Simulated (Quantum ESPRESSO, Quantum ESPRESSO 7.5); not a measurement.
**1T-CdCl2, 1 layer: a series in biaxial strain**

Aim: how the results for 1T-CdCl2, 1 layer change with biaxial strain.

Main program and level: Quantum ESPRESSO 7.5; plane-wave DFT, PBE, GBRV ultrasoft pseudopotentials.

## 1. The starting structure

The cell holds 3 atoms: 2 Cl and 1 Cd. Its edges and angles: a = 3.910 Å, b = 3.910 Å, c = 16.789 Å, α = 90.0°, β = 90.0°, γ = 120.0°. It derives from CdCl2. Vacuum lies along c.

Set-up: Cell and atoms are first relaxed; each strained cell is then held and the atoms relax in it. A periodic run with 15 Å of vacuum in the starting cell gives the vacuum levels, and bands follow along a path.

Members -2, -1, 0, 1 and 2 took the same steps and show in the table alone.

## 2. Relaxing cell and ions of the reference

What the set-up leaves free in this member is relaxed.

Input file ref.relax.in:

```
&control
  prefix = 'ref.relax'
  outdir = './out'
  pseudo_dir = './pseudo'
  nstep = 80
  forc_conv_thr = 0.0004
  calculation = 'vc-relax'
  etot_conv_thr = 1e-06
/
&system
  ibrav = 0
  nat = 3
  ntyp = 2
  ecutwfc = 50
  ecutrho = 250
  occupations = 'smearing'
  smearing = 'fd'
  degauss = 0.004
/
&electrons
  conv_thr = 1e-09
  mixing_beta = 0.4
  electron_maxstep = 120
  mixing_mode = 'plain'
/
&ions
/
&cell
  cell_dofree = '2Dxy'
  press_conv_thr = 0.3
/
ATOMIC_SPECIES
  Cl  35.4500  cl_pbe_v1.4.uspp.F.UPF
  Cd  112.4140  cd_pbe_v1.uspp.F.UPF
CELL_PARAMETERS angstrom
  3.91000000000000 0.00000000000000 0.00000000000000
  -1.95500000000000 3.38615932879715 0.00000000000000
  0.00000000000000 0.00000000000000 16.78885438199983
ATOMIC_POSITIONS crystal
  Cl  0.666666666700 0.333333333300 0.446724941997
  Cd  0.000000000000 0.000000000000 0.500000000000
  Cl  0.333333333300 0.666666666700 0.553275058003
K_POINTS automatic
  12 12 1 0 0 0
```

The run is started by

```console
$ OMP_NUM_THREADS=1 mpirun -n 4 pw.x -nk 4 -in ref.relax.in > ref.relax.out
```

Output:

```text
Program PWSCF v.7.5 starts
[citation notice left out]

     Parallel version (MPI & OpenMP), running on       4 processor cores
     Number of MPI processes:                 4
     Threads/MPI process:                     1

     MPI processes distributed on     1 nodes
[...]
Current dimensions of program PWSCF are:
     Max number of different atomic species (ntypx) = 10
     Max number of k-points (npk) =  40000
     Max angular momentum in pseudopotentials (lmaxx) =  4
     Message from routine setup:
     using ibrav=0 with symmetry is DISCOURAGED, use correct ibrav instead

     K-points division:     npool     =       4
     Subspace diagonalization in iterative solution of the eigenvalue problem:
     a serial algorithm will be used

     G-vector sticks info
     --------------------
     sticks:   dense  smooth     PW     G-vecs:    dense   smooth      PW
     Sum         955     745    211               100161    71663   11207

     Using Slab Decomposition

     bravais-lattice index     =            0
     lattice parameter (alat)  =       7.3888  a.u.
     unit-cell volume          =    1500.0364 (a.u.)^3
     number of atoms/cell      =            3
     number of atomic types    =            2
     number of electrons       =        26.00
     number of Kohn-Sham states=           17
     kinetic-energy cutoff     =      50.0000  Ry
     charge density cutoff     =     250.0000  Ry
     scf convergence threshold =      1.0E-09
     mixing beta               =       0.4000
     number of iterations used =            8  plain     mixing
     energy convergence thresh.=      1.0E-06
     force convergence thresh. =      4.0E-04
     press convergence thresh. =      3.0E-01
     Exchange-correlation= SLA  PW   PBE  PBE
                           (   1   4   3   4   0   0   0)
     nstep                     =           80

     celldm(1)=   7.388829  celldm(2)=   0.000000  celldm(3)=   0.000000
     celldm(4)=   0.000000  celldm(5)=   0.000000  celldm(6)=   0.000000

     crystal axes: (cart. coord. in units of alat)
               a(1) = (   1.000000   0.000000   0.000000 )
               a(2) = (  -0.500000   0.866025   0.000000 )
               a(3) = (   0.000000   0.000000   4.293825 )

     reciprocal axes: (cart. coord. in units 2 pi/alat)
               b(1) = (  1.000000  0.577350 -0.000000 )
               b(2) = (  0.000000  1.154701  0.000000 )
               b(3) = (  0.000000 -0.000000  0.232893 )

     PseudoPot. # 1 for Cl read from file:
     ./pseudo/cl_pbe_v1.4.uspp.F.UPF
     Pseudo is Ultrasoft + core correction, Zval =  7.0
     Generated by new atomic code, or converted to UPF format
     Using radial grid of  909 points,  6 beta functions with:
                l(1) =   0
                l(2) =   0
                l(3) =   1
                l(4) =   1
                l(5) =   2
                l(6) =   2
     Q(r) pseudized with  8 coefficients,  rinner =    1.300   1.300   1.300
                                                       1.300   1.300

     PseudoPot. # 2 for Cd read from file:
     ./pseudo/cd_pbe_v1.uspp.F.UPF
     Pseudo is Ultrasoft + core correction, Zval = 12.0
     Generated by new atomic code, or converted to UPF format
     Using radial grid of  889 points,  6 beta functions with:
                l(1) =   0
                l(2) =   0
                l(3) =   1
                l(4) =   1
                l(5) =   2
                l(6) =   2
     Q(r) pseudized with  6 coefficients,  rinner =    1.000   1.000   1.000
                                                       1.000   1.000

     atomic species   valence    mass     pseudopotential
     Cl                7.00    35.45000     Cl( 1.00)
     Cd               12.00   112.41400     Cd( 1.00)

     12 Sym. Ops., with inversion, found

   Cartesian axes

     site n.     atom                  positions (alat units)
         1        Cl     tau(   1) = (   0.5000000   0.2886751   1.9181586  )
         2        Cd     tau(   2) = (   0.0000000   0.0000000   2.1469123  )
         3        Cl     tau(   3) = (  -0.0000000   0.5773503   2.3756661  )

     number of k points=    19  Fermi-Dirac smearing, width (Ry)=  0.0040
                       cart. coord. in units 2pi/alat
        k(    1) = (   0.0000000   0.0000000   0.0000000), wk =   0.0138889
        k(    2) = (   0.0000000   0.0962250   0.0000000), wk =   0.0833333
        k(    3) = (   0.0000000   0.1924501   0.0000000), wk =   0.0833333
        k(    4) = (   0.0000000   0.2886751   0.0000000), wk =   0.0833333
        k(    5) = (   0.0000000   0.3849002   0.0000000), wk =   0.0833333
        k(    6) = (   0.0000000   0.4811252   0.0000000), wk =   0.0833333
        k(    7) = (   0.0000000  -0.5773503   0.0000000), wk =   0.0416667
        k(    8) = (   0.0833333   0.1443376   0.0000000), wk =   0.0833333
        k(    9) = (   0.0833333   0.2405626   0.0000000), wk =   0.1666667
        k(   10) = (   0.0833333   0.3367877   0.0000000), wk =   0.1666667
[...]
k(   19) = (   0.3333333   0.5773503   0.0000000), wk =   0.0277778

     Dense  grid:   100161 G-vectors     FFT dimensions: (  40,  40, 160)

     Smooth grid:    71663 G-vectors     FFT dimensions: (  36,  36, 144)

     Estimated max dynamical RAM per process >     165.83 MB

     Estimated total dynamical RAM >     589.97 MB

     Initial potential from superposition of free atoms

     starting charge      25.4999, renormalised to      26.0000

     negative rho (up, down):  5.259E-02 0.000E+00
     Starting wfcs are   17 randomized atomic wfcs

     total cpu time spent up to now is        1.6 secs

     per-process dynamical memory:    79.1 Mb

     Self-consistent Calculation

     iteration #  1     ecut=    50.00 Ry     beta= 0.40
     Davidson diagonalization with overlap
     ethr =  1.00E-02,  avg # of iterations =  7.8

     Threshold (ethr) on eigenvalues was too large:
     Diagonalizing with lowered threshold

     Davidson diagonalization with overlap
     ethr =  2.35E-04,  avg # of iterations =  4.9

     negative rho (up, down):  5.245E-02 0.000E+00

     total cpu time spent up to now is        5.5 secs

     total energy              =    -181.39049885 Ry
     estimated scf accuracy    <       0.06013251 Ry

     iteration #  2     ecut=    50.00 Ry     beta= 0.40
[...]
negative rho (up, down):  5.223E-02 0.000E+00

[...]
total energy              =    -181.39924287 Ry
     estimated scf accuracy    <       0.00597863 Ry

[...]
Davidson diagonalization with overlap
     ethr =  1.00E-06,  avg # of iterations = 12.2

     negative rho (up, down):  5.190E-02 0.000E+00

     total cpu time spent up to now is       49.9 secs

     total energy              =    -181.50567858 Ry
     estimated scf accuracy    <       0.00082646 Ry

[...]
iteration #  7     ecut=    50.00 Ry     beta= 0.40
[...]
negative rho (up, down):  5.139E-02 0.000E+00

[...]
End of self-consistent calculation

[...]
the Fermi energy is    -1.8391 ev

!    total energy              =    -181.50581127 Ry
     estimated scf accuracy    <          6.6E-10 Ry
     smearing contrib. (-TS)   =      -0.00000000 Ry
     internal energy E=F+TS    =    -181.50581127 Ry

     The total energy is F=E-TS. E is the sum of the following terms:
     one-electron contribution =    -615.87407567 Ry
     hartree contribution      =     317.64094991 Ry
     xc contribution           =     -58.45059191 Ry
     ewald contribution        =     175.17790639 Ry

     convergence has been achieved in   7 iterations

     negative rho (up, down):  5.139E-02 0.000E+00

     Forces acting on atoms (cartesian axes, Ry/au):

     atom    1 type  1   force =    -0.00000000   -0.00000000   -0.07276479
     atom    2 type  2   force =     0.00000000    0.00000000    0.00000000
     atom    3 type  1   force =     0.00000000    0.00000000    0.07276479

     Total force =     0.102905     Total SCF correction =     0.000005

     Computing stress (Cartesian axis) and pressure

     negative rho (up, down):  5.139E-02 0.000E+00
          total   stress  (Ry/bohr**3)                   (kbar)     P=       26.78
   0.00018267   0.00000000   0.00000000           26.87        0.00        0.00
   0.00000000   0.00018267   0.00000000            0.00       26.87        0.00
  -0.00000000  -0.00000000   0.00018080           -0.00       -0.00       26.60

     Energy error            =      4.3E-02 Ry
     Gradient error          =      7.3E-02 Ry/Bohr
     Cell gradient error     =      2.7E+01 kbar

     number of scf cycles    =   3
     number of bfgs steps    =   2

     enthalpy           old  =    -181.4626060652 Ry
     enthalpy           new  =    -181.5058112694 Ry

     CASE: enthalpy          _new < enthalpy          _old

     new trust radius        =       0.2591699366 bohr
     new conv_thr            =       0.0000000010 Ry

     new unit-cell volume =   1644.26375 a.u.^3 (   243.65475 Ang^3 )
     density =      1.24931 g/cm^3

CELL_PARAMETERS (angstrom)
   4.093658340   0.000000000   0.000000000
  -2.046829170   3.545212116   0.000000000
   0.000000000   0.000000000  16.788854382

ATOMIC_POSITIONS (crystal)
Cl               0.6666666667        0.3333333333        0.4281592126
Cd               0.0000000000        0.0000000000        0.5000000000
Cl               0.3333333333        0.6666666667        0.5718407874

[...]
NEW-OLD atomic charge density approx. for the potential
     New effective cutoffs (rho, wfc):  248.30   49.82

     Check: negative core charge=   -0.000001

     negative rho (up, down):  5.268E-02 0.000E+00

     total cpu time spent up to now is       63.4 secs

     per-process dynamical memory:    85.3 Mb

[...]
!    total energy              =    -181.53642394 Ry
[...]
Total force =     0.039225     Total SCF correction =     0.000069
[...]
number of bfgs steps    =   3
[...]
new trust radius        =       0.1269428906 bohr
[...]
!    total energy              =    -181.54092176 Ry
[...]
Total force =     0.015451     Total SCF correction =     0.000023
[...]
number of bfgs steps    =   4
[...]
new trust radius        =       0.0512065163 bohr
[...]
!    total energy              =    -181.54162744 Ry
[...]
Total force =     0.007730     Total SCF correction =     0.000023
[...]
number of bfgs steps    =   5
[...]
new trust radius        =       0.0444901172 bohr
[...]
!    total energy              =    -181.54226832 Ry
[...]
Total force =     0.002454     Total SCF correction =     0.000009
[...]
number of bfgs steps    =   6
[...]
new trust radius        =       0.0489391289 bohr
[...]
!    total energy              =    -181.54319608 Ry
[...]
Total force =     0.001999     Total SCF correction =     0.000004
[...]
number of bfgs steps    =   7
[...]
new trust radius        =       0.0734086933 bohr
[...]
!    total energy              =    -181.54474945 Ry
[...]
Total force =     0.006661     Total SCF correction =     0.000005
[...]
number of bfgs steps    =   8
[...]
new trust radius        =       0.1101130400 bohr
[...]
!    total energy              =    -181.54653644 Ry
[...]
Total force =     0.009790     Total SCF correction =     0.000007
[...]
number of bfgs steps    =   9
[...]
new trust radius        =       0.1651695600 bohr
[...]
!    total energy              =    -181.54820331 Ry
[...]
Total force =     0.009251     Total SCF correction =     0.000006
[...]
number of bfgs steps    =  10
[...]
new trust radius        =       0.0670297643 bohr
[...]
Self-consistent Calculation

     iteration #  1     ecut=    50.00 Ry     beta= 0.40
     Davidson diagonalization with overlap
     ethr =  1.00E-06,  avg # of iterations =  5.9

     negative rho (up, down):  5.189E-02 0.000E+00

     total cpu time spent up to now is      214.7 secs

     total energy              =    -181.54862258 Ry
     estimated scf accuracy    <       0.00003807 Ry

[...]
iteration #  7     ecut=    50.00 Ry     beta= 0.40
[...]
negative rho (up, down):  5.189E-02 0.000E+00

[...]
End of self-consistent calculation

          k = 0.0000 0.0000 0.0000 (  8945 PWs)   bands (ev):

   -17.7009 -17.2164 -10.6412 -10.6412 -10.4705 -10.2736 -10.2736  -6.8227
    -4.9092  -4.8270  -4.8270  -4.3179  -4.3179  -0.4753   1.9144   3.2448
     3.5032

          k =-0.0000 0.0967 0.0000 (  9009 PWs)   bands (ev):

   -17.6748 -17.2140 -10.6286 -10.6233 -10.4555 -10.2796 -10.2749  -6.8421
    -4.9874  -4.8788  -4.8782  -4.4586  -4.3258  -0.2972   2.1416   3.3023
     3.5838

          k =-0.0000 0.1934 0.0000 (  8985 PWs)   bands (ev):

   -17.6019 -17.2078 -10.5972 -10.5741 -10.4127 -10.2948 -10.2737  -6.9084
    -5.3612  -5.0205  -4.8574  -4.7399  -4.3420   0.1025   2.6497   3.4236
     3.8233

          k =-0.0000 0.2902 0.0000 (  8976 PWs)   bands (ev):

   -17.4978 -17.2007 -10.5654 -10.5147 -10.3455 -10.3097 -10.2576  -7.0315
    -5.8125  -5.2168  -5.1591  -4.6725  -4.3572   0.4401   2.8287   3.8117
     4.2084

          k =-0.0000 0.3869 0.0000 (  8956 PWs)   bands (ev):

   -17.3861 -17.1971 -10.5494 -10.4870 -10.3084 -10.2530 -10.2213  -7.1845
    -6.2573  -5.4130  -5.3641  -4.5710  -4.3684   0.5179   2.7689   4.4545
     4.6277

          k =-0.0000 0.4836 0.0000 (  8938 PWs)   bands (ev):

   -17.2924 -17.2036 -10.5471 -10.4950 -10.2946 -10.1823 -10.1608  -7.3053
    -6.5941  -5.5562  -5.4471  -4.5000  -4.3752   0.4353   2.7413   4.9004
     5.1000

[...]
k = 0.1675 0.3869 0.0000 (  8927 PWs)   bands (ev
[key lines of the parts left out:]
total energy              =    -181.54863243 Ry
the Fermi energy is    -1.7940 ev
```

The job ended after 5.1 min (4 MPI ranks of Arm Neoverse V1, shared host; peak memory 0.71 GiB; 20 min of CPU time).

The steps of the relaxation:

| step | energy less that of the first step (eV) | largest force (eV/Å) | volume (Å³) |
| --- | --- | --- | --- |
| 1 | 0.0000 | 4.0385 | 222.28 |
| 2 | -0.8545 | 2.8847 | 228.85 |
| 3 | -1.4423 | 1.8709 | 235.23 |
| 4 | -1.8588 | 0.7131 | 243.65 |
| 5 | -1.9200 | 0.2809 | 246.81 |
| 6 | -1.9296 | 0.1405 | 247.20 |
| 7 | -1.9383 | 0.0446 | 246.42 |
| 8 | -1.9509 | 0.0363 | 244.38 |
| 9 | -1.9721 | 0.1211 | 239.98 |
| 10 | -1.9964 | 0.1780 | 233.46 |
| 11 | -2.0191 | 0.1682 | 223.85 |
| 12 | -2.0249 | 0.0767 | 220.00 |
| 13 | -2.0260 | 0.0132 | 220.08 |
| 14 | -2.0260 | 0.0001 | 220.52 |
| 15 | -2.0260 | 0.0001 | 220.58 |
| 16 | -2.0250 | 0.0001 | 220.58 |

| cell as run | before | after | change |
| --- | --- | --- | --- |
| a (Å) | 3.910 | 3.895 | -0.4 % |
| b (Å) | 3.910 | 3.895 | -0.4 % |

The atoms that moved most (Å, along periodic axes as changes of fractional coordinates times the final cell, across vacuum about the mean position):

| atom | dx | dy | dz | length |
| --- | --- | --- | --- | --- |
| Cl3 | 0.000 | 0.000 | 0.552 | 0.552 |
| Cl1 | 0.000 | 0.000 | -0.552 | 0.552 |

Final coordinates:

```xyz
3
Lattice="3.8950 0.0000 0.0000 -1.9475 3.3732 0.0000 0.0000 0.0000 16.7889" Properties=species:S:1:pos:R:3
Cl    1.9475    1.1244    6.9477
Cd    0.0000    0.0000    8.3944
Cl    0.0000    2.2488    9.8411
```

 The last row is no step: it is a fresh SCF in the final cell with a new plane-wave basis, +1 meV from the row before.

Numbers from this step:

* free energy: -2470.0951 eV
* Fermi energy: -1.689 eV

[end of part 1 of 6]

[Logs are printed without paths, hosts, clocks, repeated set-up lines and the standing remarks that a program may print on its own settings, such as how far it seeks lower states.]

[Hosts, paths, dates, database ids (printed as entryN), source tags and the programs' standing remarks are cut or masked in the printed files.]

[Maps of the electrostatic potential energy from the unnamed code leave out the sawtooth potential of an applied field or a dipole correction, so their vacuum need not be flat; planar profiles and work functions include it.]
